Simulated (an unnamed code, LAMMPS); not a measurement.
# Glassy 43SiO2-29B2O3-14K2O-14Al2O3 (mol %) (81 atoms): cheaper and dearer calculations compared, part 2 of 3

Aim: see how far forces, energy, pressure and gap of glassy 43SiO2-29B2O3-14K2O-14Al2O3 (mol %) (81 atoms) move when the settings change, and what each change costs. A setting counts as converged where the r.m.s. difference of forces stays under 1 % of the r.m.s. force.

unnamed code; Kohn-Sham DFT, PBE, PAW (set soft_2), plane waves.

The cell: 9 Si, 12 B, 6 K, 6 Al and 48 O. The quench rate of 10 K/ps is many orders above laboratory rates. The network of bonds at the start is that of the classical potential that made the cell. Only the Γ point is sampled in the main run, in a cell whose shortest periodic width is 10 Å.

So far. Step 4 (Own harder PAW set (930 eV)): Forces differ from the reference by 5.7 meV/Å r.m.s., 0.55 % of their size.

### Step 5. Support functions low

The cell is solved in localised support functions.

This step: Kohn-Sham DFT, PBE, PAW (set soft_2), localised support functions (low) (unnamed code).

input.yaml reads:

```yaml
crystal:
  lattice:
    - [10.22834, 0.0, 0.0]
    - [0.0, 10.22834, 0.0]
    - [0.0, 0.0, 10.22834]
  atoms:
    [... the 81 atom lines of step 3 ...]
kpoints:
  mp_grid: { grid: [1, 1, 1] }
hamiltonian:
  xc: pbe
scf:
  occupations: { method: gaussian, width: 0.025 }
  eigensolver: { kind: { support_functions: { accuracy: low } } }
  max_iter: 150
output:
  forces: true
  stress: true
  populations: true
  dos:
    method: { smearing: { sigma: 0.15 } }
    de: 0.1
    projected: { site_lists: { Al: [Al], B: [B], K: [K], O: [O], Si: [Si] } }
  eigenvalues: true
```

The run is started by

```
$ dft run input.yaml --threads 4 --pin off --max-ram 8192MiB --backend cpu --events-out ev --progress --plain --runs-dir out
```

Numbers of over 12 decimals in the logs are rounded to 6 here.

Log:

```text
Warning: scf.eigensolver.kind.support_functions: disabling space-group detection — the functions' gradient is summed over unrotated k-points, so no spatial operation reduces the k-mesh or symmetrises the density; time reversal is kept, so that k and −k are solved as one point where they differ and the mesh holds both, and exact exchange and, on two spinor components, a DFT+U term hold to it where the run has them: [...]
settings of this run that can trade accuracy for cost: scf.eigensolver.kind.support_functions; scf.eigensolver.kind.support_functions.accuracy: low [...]
[...]
Crystal: 81 atoms, lattice volume = 1070.078 Å³
Basis set: ecut = 420 eV, 20863 PW (Γ), exchange–correlation on 150×150×150 points (8 copies of the dense FFT grid, shifted against one another)
Bands: 260, of which v1, the nominal top of the filled ones, is band 216 counted from 1 (215 counted from 0)
Symmetry: 1 space group operations
k-points: 1
[...]
SCF iter   1: F=—  HF=-47352.196403 eV  |F-HF|=—  |Δ(HF+E_count)|=         —  Δρ=9.65e-2  dr2=1.06e2  ethr=1.00e-1
[...]
SCF iter  11: F=—  HF=-47361.639908 eV  |F-HF|=—  |Δ(HF+E_count)|=   3.52e-3  Δρ=4.37e-5  dr2=2.83e-5  ethr=3.50e-8  κ⁻¹=1.4e-5(r=7)
SCF iter  12: F=-47361.644819 eV  HF=-47361.644823 eV  |F-HF|=4.19e-6  |Δ(HF+E_count)|=   4.92e-3  Δρ=3.13e-5  dr2=1.18e-5  ethr=6.54e-9
SCF 1 converged in 12 iterations: F = -47361.671917 eV  dr2 = 1.18e-5
[...]
output.dos: on the support functions the solved levels are converged up to 4.810 eV from the Fermi level, so that the curves end at 3.963 eV, below the run's highest bands: a larger scf.n_extra_bands or scf.max_iter (beside forces or a stress its default or more) can extend them
SCF converged after 12 iterations
Stability not checked: this state was not tested for a lower state beside it, because the mixer in use, unlike msr1, does not test its closes by its own steps (another_mixer; see scf.mixing.algorithm and scf.lower_state_search)
Free energy (F): -47361.671917 eV
[...]
Internal energy: -47361.671917 eV  (E = F + TS)
E sigma→0 (E₀):  -47361.671917 eV
Fermi energy:    5.346858 eV
[...]
Σ components = -47361.671917   (vs F -47361.671917, Δ=0.00e0)
--- Forces (eV/Å), atoms counted from 1 ---
  atom   1  Si    -1.23310435     1.45372618     0.86621535
  atom   2  Si     1.65047588     1.60313642    -1.97014235
  atom   3  Si     0.58368017    -0.78836118    -0.89009012
  atom   4  Si     0.66021534    -0.82516333    -1.49013361
[...]
atom  81  O     -1.25927087     0.19007910     0.21360660
  max |Σ_I F_I| component: 2.83e-3 eV/Å
--- Stress (GPa, compression-positive) ---
       -0.894297       0.785028       1.895911
        0.785022      -0.210204       2.436780
        1.895911       2.436781      -2.158714
  P = ⅓ Tr σ = -1.0877 GPa (-10.877 kbar)
--- Band table (eV) ---
[...]
--- Löwdin populations: 81 sites ---
  site symbol       q [e]
     0     Si      2.2829
     1     Si      2.2489
     2     Si      2.2503
[...]
80      O      6.6116
  spilling = 0.009626 (of n_electrons = 432.000000)
[...]
```

Run time: 1.9 min. Hardware: 4 threads of Arm Neoverse V2, shared host; peak memory 2.6 GiB.

The program notes that the band table was not solved further than the SCF left it and it switched symmetry off.

Keys that differ from the reference: support_functions.accuracy = "low" and scf.max_iter = 150.

Forces differ from the reference by 1.0 meV/Å r.m.s., 0.100 % of their size, well within a tolerance of 1 %; the energy by -4.9 meV/atom.

### Step 6. K-mesh 2×2×2

Large cells are often run on few k-points; this run checks whether the reference had enough.

This step: Kohn-Sham DFT, PBE, PAW (set soft_2), plane waves (unnamed code).

input.yaml, the sections that differ from step 5:

```yaml
kpoints:
  mp_grid: { grid: [2, 2, 2] }
scf:
  occupations: { method: gaussian, width: 0.025 }
# crystal, hamiltonian, output: as in step 5
```

Log:

```text
[...]
Crystal: 81 atoms, lattice volume = 1070.078 Å³
Basis set: ecut = 420 eV, 20863 PW (Γ), exchange–correlation on 144×144×144 points (8 copies of the dense FFT grid, shifted against one another)
Bands: 297, of which v1, the nominal top of the filled ones, is band 216 counted from 1 (215 counted from 0)
Symmetry: 1 space group operations
[...]
k-points: 8
[...]
SCF iter   1: F=—  HF=-47361.363480 eV  |F-HF|=—  |Δ(HF+E_count)|=         —  Δρ=2.63e-3  dr2=6.84e-2  ethr=1.77e-3  ⟨swp⟩=7.0  Hψ=11576  notcnv=0  defer=464
[...]
SCF iter   8: F=—  HF=-47361.374483 eV  |F-HF|=—  |Δ(HF+E_count)|=   1.04e-6  Δρ=4.29e-6  dr2=1.99e-7  ethr=4.66e-10  ⟨swp⟩=2.0  Hψ=3202  notcnv=0  defer=614
SCF iter   9: F=-47361.374483 eV  HF=-47361.374483 eV  |F-HF|=1.56e-8  |Δ(HF+E_count)|=   9.55e-8  Δρ=2.46e-6  dr2=5.32e-8  ethr=2.31e-11  ⟨swp⟩=16.4  Hψ=15331  notcnv=0
SCF 1 converged in 9 iterations: F = -47361.374483 eV  dr2 = 5.32e-8
[...]
SCF converged after 9 iterations
Free energy (F): -47361.374483 eV
[...]
Internal energy: -47361.374483 eV  (E = F + TS)
E sigma→0 (E₀):  -47361.374483 eV
Fermi energy:    5.344974 eV
[...]
Σ components = -47361.374483   (vs F -47361.374483, Δ=0.00e0)
--- Forces (eV/Å), atoms counted from 1 ---
  atom   1  Si    -1.22826107     1.44961788     0.85795974
  atom   2  Si     1.64432446     1.60469598    -1.96632055
  atom   3  Si     0.57649524    -0.79058823    -0.89147368
  atom   4  Si     0.65557838    -0.81568759    -1.48899633
[...]
atom  81  O     -1.25865217     0.18419432     0.21166131
  max |Σ_I F_I| component: 1.01e-4 eV/Å
--- Stress (GPa, compression-positive) ---
       -0.903406       0.777620       1.895154
        0.777611      -0.233128       2.428956
        1.895154       2.428959      -2.158741
  P = ⅓ Tr σ = -1.0984 GPa (-10.984 kbar)
--- Band table (eV; the first three rows and the last of 8) ---
[...]
--- Löwdin populations: 81 sites ---
  site symbol       q [e]
     0     Si      2.2816
     1     Si      2.2484
     2     Si      2.2496
[...]
80      O      6.6119
  spilling = 0.009585 (of n_electrons = 432.000000)
```

Run time: 1.7 min. Hardware: 4 threads; peak memory 6.3 GiB; 6.6 min of CPU time.

Forces differ from the reference by 5.7 meV/Å r.m.s., 0.55 % of their size, within a tolerance of 1 %; the energy by -1.2 meV/atom and the gap by +0.0056 eV.

### Step 7. Cutoff 600 eV

A higher cutoff tests whether the basis of the reference is converged. It goes from 420 to 600 eV.

input.yaml, as its differences from that of step 6:

```diff
@@ -8,3 +8,3 @@
 kpoints:
-  mp_grid: { grid: [2, 2, 2] }
+  mp_grid: { grid: [1, 1, 1] }
 hamiltonian:
@@ -22 +22,3 @@
   eigenvalues: true
+basis:
+  ecutwfc: "600 eV"
```

Log:

```text
[...]
Crystal: 81 atoms, lattice volume = 1070.078 Å³
Basis set: ecut = 600 eV, 35729 PW (Γ), exchange–correlation on 180×180×180 points (8 copies of the dense FFT grid, shifted against one another)
Bands: 297, of which v1, the nominal top of the filled ones, is band 216 counted from 1 (215 counted from 0)
Symmetry: 1 space group operations
[...]
k-points: 1
[...]
SCF iter   1: F=—  HF=-47361.580593 eV  |F-HF|=—  |Δ(HF+E_count)|=         —  Δρ=2.73e-3  dr2=7.01e-2  ethr=1.77e-3  ⟨swp⟩=7.0  Hψ=1448  notcnv=0  defer=56
[...]
SCF iter   8: F=—  HF=-47361.586971 eV  |F-HF|=—  |Δ(HF+E_count)|=   1.16e-6  Δρ=5.13e-6  dr2=2.51e-7  ethr=3.88e-10  ⟨swp⟩=2.0  Hψ=400  notcnv=0  defer=77
SCF iter   9: F=-47361.586971 eV  HF=-47361.586971 eV  |F-HF|=2.98e-9  |Δ(HF+E_count)|=   5.86e-8  Δρ=2.23e-6  dr2=4.59e-8  ethr=2.31e-11  ⟨swp⟩=16.0  Hψ=1860  notcnv=0
SCF 1 converged in 9 iterations: F = -47361.586971 eV  dr2 = 4.59e-8
[...]
SCF converged after 9 iterations
Free energy (F): -47361.586971 eV
[...]
Internal energy: -47361.586971 eV  (E = F + TS)
E sigma→0 (E₀):  -47361.586971 eV
Fermi energy:    5.347110 eV
[...]
Σ components = -47361.586971   (vs F -47361.586971, Δ=0.00e0)
--- Forces (eV/Å), atoms counted from 1 ---
  atom   1  Si    -1.23317697     1.45306341     0.86631515
  atom   2  Si     1.64936753     1.60363559    -1.97008199
  atom   3  Si     0.58311906    -0.78902389    -0.88995142
  atom   4  Si     0.65998020    -0.82436821    -1.48972082
[...]
atom  81  O     -1.25861584     0.19046665     0.21401648
  max |Σ_I F_I| component: 6.55e-5 eV/Å
--- Stress (GPa, compression-positive) ---
       -0.894380       0.783946       1.894250
        0.783937      -0.209834       2.435521
        1.894250       2.435524      -2.157995
  P = ⅓ Tr σ = -1.0874 GPa (-10.874 kbar)
--- Band table (eV) ---
[...]
--- Löwdin populations: 81 sites ---
  site symbol       q [e]
     0     Si      2.2831
     1     Si      2.2491
     2     Si      2.2506
[...]
80      O      6.6114
  spilling = 0.009634 (of n_electrons = 432.000000)
```

It took 20 s on 4 threads; peak memory 2 GiB.

Forces differ from the reference by 0.84 meV/Å r.m.s., 0.081 % of their size, well within a tolerance of 1 %; the energy by -3.8 meV/atom.

### Step 8. Another setting: basis.ecutwfc = "600 eV" and hamiltonian.dispersion = "d3bjatm"

Changed here: basis.ecutwfc = "600 eV" and hamiltonian.dispersion = "d3bjatm".

This step: Kohn-Sham DFT, PBE+D3(BJ) with three-body term, PAW (set soft_2), plane waves (unnamed code).

input.yaml, as its differences from that of step 7:

```diff
@@ -11,2 +11,3 @@
   xc: pbe
+  dispersion: d3bjatm
 scf:
@@ -16,3 +17,3 @@
   stress: true
-  populations: true
+  populations: intrinsic
   dos:
```

Log:

```text
[...]
Crystal: 81 atoms, lattice volume = 1070.078 Å³
Basis set: ecut = 600 eV, 35729 PW (Γ), exchange–correlation on 180×180×180 points (8 copies of the dense FFT grid, shifted against one another)
Bands: 297, of which v1, the nominal top of the filled ones, is band 216 counted from 1 (215 counted from 0)
Symmetry: 1 space group operations
[...]
k-points: 1
[...]
SCF iter   1: F=—  HF=-47371.635988 eV  |F-HF|=—  |Δ(HF+E_count)|=         —  Δρ=2.73e-3  dr2=7.01e-2  ethr=1.77e-3  ⟨swp⟩=7.0  Hψ=1448  notcnv=0  defer=56
[...]
SCF iter   8: F=—  HF=-47371.642366 eV  |F-HF|=—  |Δ(HF+E_count)|=   1.16e-6  Δρ=5.13e-6  dr2=2.51e-7  ethr=3.88e-10  ⟨swp⟩=2.0  Hψ=400  notcnv=0  defer=77
SCF iter   9: F=-47371.642366 eV  HF=-47371.642366 eV  |F-HF|=2.98e-9  |Δ(HF+E_count)|=   5.86e-8  Δρ=2.23e-6  dr2=4.59e-8  ethr=2.31e-11  ⟨swp⟩=16.0  Hψ=1860  notcnv=0
SCF 1 converged in 9 iterations: F = -47371.642366 eV  dr2 = 4.59e-8
[...]
SCF converged after 9 iterations
Free energy (F): -47371.642366 eV
[...]
Internal energy: -47371.642366 eV  (E = F + TS)
E sigma→0 (E₀):  -47371.642366 eV
Fermi energy:    5.347110 eV
[...]
Σ components = -47371.642366   (vs F -47371.642366, Δ=0.00e0)
--- Forces (eV/Å), atoms counted from 1 ---
  atom   1  Si    -1.22821858     1.47286068     0.86853094
  atom   2  Si     1.63670182     1.61411903    -1.97413935
  atom   3  Si     0.58219491    -0.78782251    -0.88990655
  atom   4  Si     0.68135511    -0.82137838    -1.49037004
[...]
atom  81  O     -1.25273139     0.18142767     0.21765736
  max |Σ_I F_I| component: 6.55e-5 eV/Å
--- Stress (GPa, compression-positive) ---
       -2.342483       0.756492       1.868594
        0.756483      -1.670328       2.432437
        1.868594       2.432440      -3.614823
  P = ⅓ Tr σ = -2.5425 GPa (-25.425 kbar)
--- Band table (eV) ---
[...]
--- intrinsic populations: 81 sites ---
  site symbol       q [e]
     0     Si      2.2974
     1     Si      2.2654
     2     Si      2.2665
[...]
80      O      6.6801
  spilling = -0.000000 (of n_electrons = 432.000000)
```

The job ended after 20 s (4 threads; peak memory 2 GiB).

Forces differ from the reference by 9.7 meV/Å r.m.s., 0.94 % of their size; the pressure by -1.4 GPa.

### Step 9. Cost against change

Each row is set against the plane-wave reference (Kohn-Sham DFT, PBE, PAW (set soft_2), plane waves; r.m.s. force component 1.04 eV/Å). Energies are set beside the reference only for runs with its functional, potentials and electron count. The program adds a Pulay correction for the finite basis to its stress, so pressure follows the cutoff otherwise than in a code without one. Times are for 4 threads of Arm Neoverse V2, shared host. The reference's time includes Bader charges, ELF and grids, which some other runs skip.

```
                                                            run  Δ force, r.m.s. (meV/Å)  share of r.m.s. force (%)  Δ energy (meV/atom)  Δ pressure (GPa)  Δ gap (eV)  cycles     time  host memory (GiB)
                                                      reference                        -                          -                    -                 -           -       9    3 min                1.3
                                    own harder PAW set (930 eV)                     5.72                      0.552                    -           -0.0064      0.0037      12     45 s                4.0
                                          support functions low                     1.03                     0.0996                -4.90             0.015     -1.0e-4      12  1.9 min                2.6
                                                   k-mesh 2×2×2                     5.66                      0.546                -1.22            0.0043      0.0056       9  1.7 min                6.3
                                                  cutoff 600 eV                    0.838                     0.0809                -3.85            0.0153      6.0e-4       9     20 s                2.0
basis.ecutwfc = "600 eV" and hamiltonian.dispersion = "d3bjatm"                     9.73                      0.939                    -             -1.44      6.0e-4       9     20 s                2.0
```

[end of part 2 of 3]

[Logs are printed without paths, hosts, clocks, repeated set-up lines and the standing remarks that a program may print on its own settings, such as how far it seeks lower states.]

[Hosts, paths, dates, database ids (printed as entryN), source tags and the programs' standing remarks are cut or masked in the printed files.]
